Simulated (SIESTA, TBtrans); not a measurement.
# 15 atomic layers of Si(001) between CoSi2(001) leads (relaxed at zero bias, lead layers held): electron transport, part 3 of 3

Aim: how much does the transmission of 15 atomic layers of Si(001) between CoSi2(001) leads (relaxed at zero bias, lead layers held) hang on the level of theory, and what does each level cost? The current runs along the third cell vector; the first and last atoms are layers of the leads.

SIESTA 5.4.2 and TBtrans 5.4.2; PBE, numerical atomic orbitals (DZP), PseudoDojo norm-conserving files converted to PSML; other levels are named step by step (the session's first sound run).

So far, conductance (G₀): step 5 (transmission at zero bias, case PBE, DZP, periodic) 0.00249. Also open channels of the lead: step 5 1.30.

## 6. The junction at zero bias, case basis SZP

This step: PBE, numerical atomic orbitals (SZP), PseudoDojo norm-conserving files converted to PSML; periodic run of the junction (SIESTA 5.4.2).

Changed here: basis SZP. A smaller basis is cheaper as a rule and a larger one more complete; the conductance shows what that is worth. The electrode was run again at this level first.

The input, DEV.fdf:

```
SystemLabel DEV
NumberOfAtoms 53
NumberOfSpecies 2
%block ChemicalSpeciesLabel
  1 27 Co
  2 14 Si
%endblock ChemicalSpeciesLabel
LatticeConstant 1.0 Ang
%block LatticeVectors
  3.818377 0.000000 0.000000
  0.000000 3.818377 0.000000
  0.000000 0.000000 54.665500
%endblock LatticeVectors
AtomicCoordinatesFormat Ang
%block AtomicCoordinatesAndAtomicSpecies
  0.000000 0.000000 0.675000 1
  1.909188 0.000000 2.025000 2
  0.000000 1.909188 2.025000 2
  1.909188 1.909188 3.375000 1
  1.909188 0.000000 4.725000 2
  0.000000 1.909188 4.725000 2
  0.000000 0.000000 6.075000 1
  1.909188 0.000000 7.425000 2
  0.000000 1.909188 7.425000 2
  1.909188 1.909188 8.775000 1
  1.909188 0.000000 10.125000 2
  0.000000 1.909188 10.125000 2
  -0.000000 -0.000000 11.459023 1
  1.909188 -0.000000 12.751866 2
  -0.000000 1.909188 12.779489 2
  1.909188 1.909188 14.150401 1
  1.909188 -0.000000 15.311483 2
  -0.000000 1.909188 15.520998 2
  -0.000000 -0.000000 17.019265 2
  1.909188 0.000004 18.452589 2
  1.909188 1.909191 19.815360 2
  -0.000000 1.909189 21.172000 2
  -0.000000 -0.000000 22.536441 2
  1.909188 -0.000000 23.903468 2
  1.909188 1.909188 25.277338 2
  -0.000000 1.909188 26.657988 2
  -0.000000 -0.000000 28.038641 2
  1.909188 -0.000000 29.412524 2
  1.909188 1.909188 30.779500 2
  -0.000000 1.909188 32.143899 2
  -0.000000 -0.000000 33.500641 2
  1.909188 -0.000000 34.863536 2
  1.909188 1.909188 36.297804 2
  1.909188 -0.000000 38.007216 2
  -0.000000 1.909188 37.796764 2
  -0.000000 -0.000000 39.169113 1
  1.909188 -0.000000 40.570714 2
  0.000000 1.909188 40.542652 2
  1.909188 1.909189 41.865682 1
  1.909188 -0.000000 43.216509 2
  -0.000000 1.909188 43.208477 2
  0.000000 0.000000 44.540500 1
  1.909188 0.000000 45.890500 2
  0.000000 1.909188 45.890500 2
  1.909188 1.909188 47.240500 1
  1.909188 0.000000 48.590500 2
  0.000000 1.909188 48.590500 2
  0.000000 0.000000 49.940500 1
  1.909188 0.000000 51.290500 2
  0.000000 1.909188 51.290500 2
  1.909188 1.909188 52.640500 1
  1.909188 0.000000 53.990500 2
  0.000000 1.909188 53.990500 2
%endblock AtomicCoordinatesAndAtomicSpecies
XC.Functional GGA
XC.Authors PBE
PAO.BasisSize SZP
PAO.EnergyShift 0.01 Ry
PAO.SplitNorm 0.15
Mesh.Cutoff 300 Ry
ElectronicTemperature 300 K
Spin non-polarized
MaxSCFIterations 200
SCF.MustConverge true
SCF.DM.Tolerance 0.0001
SCF.H.Tolerance 0.001 eV
SCF.Mixer.Method Pulay
SCF.Mixer.Weight 0.05
SCF.Mixer.History 10
WriteMullikenPop 1
%block kgrid.MonkhorstPack
  6 0 0 0.0
  0 6 0 0.0
  0 0 2 0.0
%endblock kgrid.MonkhorstPack
%block TS.Elecs
  Left
  Right
%endblock TS.Elecs
%block TS.Elec.Left
  HS ELEC.TSHS
  DM-init bulk
  chemical-potential Left
  semi-inf-direction -A3
  electrode-position 1
  bulk true
  Eta 0.0001 eV
  Out-of-core true
  tbt.Out-of-core false
%endblock TS.Elec.Left
%block TS.Elec.Right
  HS ELEC.TSHS
  DM-init bulk
  chemical-potential Right
  semi-inf-direction +A3
  electrode-position end -1
  bulk true
  Eta 0.0001 eV
  Out-of-core true
  tbt.Out-of-core false
%endblock TS.Elec.Right
%block TS.ChemPots
  Left
  Right
%endblock TS.ChemPots
%block TS.ChemPot.Left
  mu V/2
  contour.eq
    begin
      C-Left
      T-Left
    end
%endblock TS.ChemPot.Left
%block TS.Contour.C-Left
  part circle
  from -120.0 eV + V/2 to -10 kT + V/2
  points 40
  method g-legendre
%endblock TS.Contour.C-Left
%block TS.Contour.T-Left
  part tail
  from prev to inf
  points 10
  method g-fermi
%endblock TS.Contour.T-Left
%block TS.ChemPot.Right
  mu -V/2
  contour.eq
    begin
      C-Right
      T-Right
    end
%endblock TS.ChemPot.Right
%block TS.Contour.C-Right
  part circle
  from -120.0 eV - V/2 to -10 kT - V/2
  points 40
  method g-legendre
%endblock TS.Contour.C-Right
%block TS.Contour.T-Right
  part tail
  from prev to inf
  points 10
  method g-fermi
%endblock TS.Contour.T-Right
TS.Elecs.Neglect.Principal true
TS.Contours.Eq.Pole 2.5 eV
%block TS.Contours.nEq
  neq
%endblock TS.Contours.nEq
%block TS.Contour.nEq.neq
  part line
  from -|V|/2 - 5 kT to |V|/2 + 5 kT
  delta 0.02 eV
  method mid-rule
%endblock TS.Contour.nEq.neq
SaveElectrostaticPotential true
DM.UseSaveDM true
SolutionMethod diagon
TS.HS.Save true
```

Started as:

```sh
OMP_NUM_THREADS=1 mpirun -n 4 siesta DEV.fdf > szp.scf0.out
```

Output:

```text
[...]
initatomlists: Number of atoms, orbitals, and projectors:     53   525   954
siesta: k-grid: Number of k-points = 46
Attempting to read DM from file... Failed...
InitMesh: MESH = 40 x 40 x 576 = 921600
[...]
iscf     Eharris(eV)        E_KS(eV)     FreeEng(eV)     dDmax    Ef(eV) dHmax(eV)
[...]
scf:   24   -54673.333481   -54673.333473   -54673.365289  0.000083 -4.507485  0.004499
   scf:   25   -54673.333507   -54673.333490   -54673.365293  0.000110 -4.507341  0.002959
   scf:   26   -54673.333501   -54673.333496   -54673.365295  0.000041 -4.507403  0.001577
   scf:   27   -54673.333506   -54673.333501   -54673.365296  0.000047 -4.507500  0.000677
[...]
SCF Convergence by DM+H criterion
max |DM_out - DM_in|         :     0.0000474877
max |H_out - H_in|      (eV) :     0.0006767853
SCF cycle converged after 27 iterations
siesta:         Total =  -54673.333501
siesta:         Fermi =      -4.507500
Job completed
```

Elapsed: 6.6 min, on 4 MPI ranks of Arm Neoverse V1, shared host; peak memory 1.4 GiB.

Numbers from this step:

```yaml
free_energy: -54673.3653 eV
fermi_energy: -4.508 eV
orbitals: 525
lead_step: -0.02065 eV
```

Counted from each run's Fermi level, the end layer's on-site energies lie 0.021 eV from those of the bulk electrode, a small step on average. The largest force on an atom between the electrode layers is 0.78 eV/Å.

## 7. T(E) at 0 V, case basis SZP

This step: PBE, numerical atomic orbitals (SZP), PseudoDojo norm-conserving files converted to PSML; Hamiltonian of the periodic cell between leads' self-energies (TBtrans 5.4.2).

The input, TBT.fdf:

```
TS.Voltage 0 eV
TBT.HS DEV.TSHS
%block TBT.k
  8 0 0 0.0
  0 8 0 0.0
  0 0 1 0.0
%endblock TBT.k
%block TBT.Contour.line
  from -1.02 eV to 1.02 eV
  delta 0.04 eV
  method mid-rule
%endblock TBT.Contour.line
TBT.T.Bulk true
TBT.DOS.Gf true
TBT.T.Eig 3
TBT.Elecs.Eta 0.0001 eV
%include DEV.fdf
```

Started as:

```sh
OMP_NUM_THREADS=1 mpirun -n 4 tbtrans TBT.fdf > szp.tbt0.out
```

Output:

```text
[set-up: chosen lines alone; mixer, timer, moment and ruler lines and repeats of a warning are left out throughout]
                           *  WELCOME TO TBtrans  *
reinit: Reading from file TBT.fdf
reinit: System Label: DEV
tbt: Number of transport k-points = 34
tbt: Electronic temperature (reference)             =  300.0000 K
tbt: No applied bias
tbt:           >> Electrodes <<
tbt: >> Left
tbt:   Chemical shift                               =    0.000000 eV
tbt:   Electronic temperature                       =  300.000000 K
[...]
tbt:   Electronic temperature                       =  300.000000 K
tbt:   Electrode self-energy imaginary Eta          =  0.1000E-03 eV
ts:              >> TBtrans contour <<
 Left principal cell is perfect!
 Right principal cell is perfect!
Region (29): [A]-device
  [ 13 -- 41 ]
  [ 1 -- 12 ]
  [ 13 -- 19 ]
  [ 42 -- 53 ]
  [ 34 -- 41 ]
Region (5): [TRI] device region
tbt: [memory] sum of electrode and sparse: 19.753 MB
tbt: Estimated file size of DEV.TBT.nc: 3.521 MB
[...]
Currents (ensure entire Fermi function window):
Left -> Right, V [V] / I [A]:  0.00000     V /  0.00000     A
Left -> Right, V [V] / P [W]:  0.00000     V /  0.00000     W
```

Elapsed: 72 s, on 4 MPI ranks; peak memory 0.26 GiB.

Numbers from this step:

```yaml
transmission_at_the_fermi_level: 0.001510
conductance: 0.001597 G₀
conductance_per_area: 8.48e11 S/m²
```

One spin. The transmission by energy, zero at the Fermi level:

| energy (eV) | transmission |
| --- | --- |
| -1.000 | 0.148 |
| -0.920 | 0.141 |
| -0.880 | 0.134 |
| -0.800 | 0.156 |
| -0.720 | 0.100 |
| -0.640 | 0.106 |
| -0.600 | 0.119 |
| -0.520 | 0.0338 |
| -0.440 | 0.0137 |
| -0.360 | 0.00666 |
| -0.320 | 0.00491 |
| -0.240 | 0.00304 |
| -0.160 | 0.00210 |
| -0.120 | 0.00182 |
| -0.040 | 0.00150 |
| 0.000 | 0.00151 |
| 0.040 | 0.00162 |
| 0.120 | 0.00231 |
| 0.160 | 0.00285 |
| 0.240 | 0.00328 |
| 0.320 | 0.00176 |
| 0.360 | 0.00117 |
| 0.440 | 0.00589 |
| 0.520 | 5.3e-4 |
| 0.600 | 8.9e-4 |
| 0.640 | 8.4e-4 |
| 0.720 | 0.00251 |
| 0.760 | 0.0156 |
| 0.800 | 0.00220 |
| 0.880 | 6.9e-4 |
| 0.920 | 7.4e-4 |
| 1.000 | 0.00119 |

The conductance is 0.00160 G0, 0.64 times that of the case PBE, DZP, periodic. The largest eigenchannels at the Fermi level pass 0.0011, 3.1e-4 and 1.1e-4 (means over the transverse mesh). Per area that is a resistance of 1.18 Ω µm².

## 8. The ladder of levels

This step: transmission of one junction over levels of basis, functional and code, with cost (SIESTA post-processed).

The levels are set side by side. They share one geometry, unless a row names other leads, so they differ by the settings that each row names.

Times from shared hosts. Ladder, by row:

| level | program | T at E_F, sum over listed spins | conductance (G0) | r.m.s. of T(E) from the first row | core-minutes, all zero-bias steps |
| --- | --- | --- | --- | --- | --- |
| PBE, DZP, periodic | TBtrans | 0.00247 | 0.002491 | 0 | 78.62 |
| basis SZP | TBtrans | 0.00151 | 0.001597 | 0.0216 | 32.5 |

1e-10 stands for smaller values and for energies where a level's lead has no channel. The transmission by energy, zero at the Fermi level:

| energy (eV) | PBE, DZP, periodic | basis SZP |
| --- | --- | --- |
| -1.000 | 0.187 | 0.148 |
| -0.920 | 0.218 | 0.141 |
| -0.880 | 0.206 | 0.134 |
| -0.800 | 0.152 | 0.156 |
| -0.720 | 0.159 | 0.100 |
| -0.640 | 0.136 | 0.106 |
| -0.600 | 0.150 | 0.119 |
| -0.520 | 0.0623 | 0.0338 |
| -0.440 | 0.0263 | 0.0137 |
| -0.360 | 0.0120 | 0.00666 |
| -0.320 | 0.00861 | 0.00491 |
| -0.240 | 0.00510 | 0.00304 |
| -0.160 | 0.00335 | 0.00210 |
| -0.120 | 0.00280 | 0.00182 |
| -0.040 | 0.00228 | 0.00150 |
| 0.000 | 0.00247 | 0.00151 |
| 0.040 | 0.00245 | 0.00162 |
| 0.120 | 0.00356 | 0.00231 |
| 0.160 | 0.00446 | 0.00285 |
| 0.240 | 0.00501 | 0.00328 |
| 0.320 | 0.00260 | 0.00176 |
| 0.360 | 0.00248 | 0.00117 |
| 0.440 | 0.0147 | 0.00589 |
| 0.520 | 0.00115 | 5.3e-4 |
| 0.600 | 0.00127 | 8.9e-4 |
| 0.640 | 0.00339 | 8.4e-4 |
| 0.720 | 0.00249 | 0.00251 |
| 0.800 | 8.3e-4 | 0.00220 |
| 0.880 | 0.00103 | 6.9e-4 |
| 0.920 | 0.00145 | 7.4e-4 |
| 1.000 | 0.0131 | 0.00119 |

## 9. Summary of results

```json
{
  "conductance, PBE, DZP, periodic": "0.00249 G₀",
  "conductance, basis SZP": "0.00160 G₀",
  "largest force component left on a free atom in the relaxation shown, at its settings": "0.0855 eV/Å"
}
```

**Reading.** The conductance is 0.00249 G0 by PBE, DZP, periodic and spans 0.00160 (basis SZP) to 0.00249 G0 (PBE, DZP, periodic) over the 2 levels of the ladder counted here; side tests aren't counted. So the choice matters moderately. In the case PBE, DZP, periodic the junction passes 0.19 % of what the lead's channels allow, which is tunnelling. Among rungs that give a conductance the cost spans 32 to 79 core-minutes on shared hosts, where costs within about 30 % count as alike and the number of cycles enters too; no other level comes within 10 % of the conductance by PBE, DZP, periodic. In the case basis SZP T(E) doesn't run one way near the Fermi level; it lies from 0.0015 to 0.0019 within 0.08 eV. The transverse mesh and the energy step were not refined, so the conductance is not shown to be converged. The barrier is strained to the lead's lattice, with one termination and registry; semilocal functionals give it too small a gap. Of the session's 8 records, 1 is not shown: repeated electrode runs and relaxations, cycles of the same form as earlier ones, some side tests of settings, or summaries that rest on unsound runs.

[Logs are printed without paths, hosts, clocks, repeated set-up lines and the standing remarks that a program may print on its own settings, such as how far it seeks lower states.]

[Hosts, paths, dates, database ids (printed as entryN), source tags and the programs' standing remarks are cut or masked in the printed files.]

[The hand estimate by Mott's formula is printed only where it lies within 25 % of the full integral.]
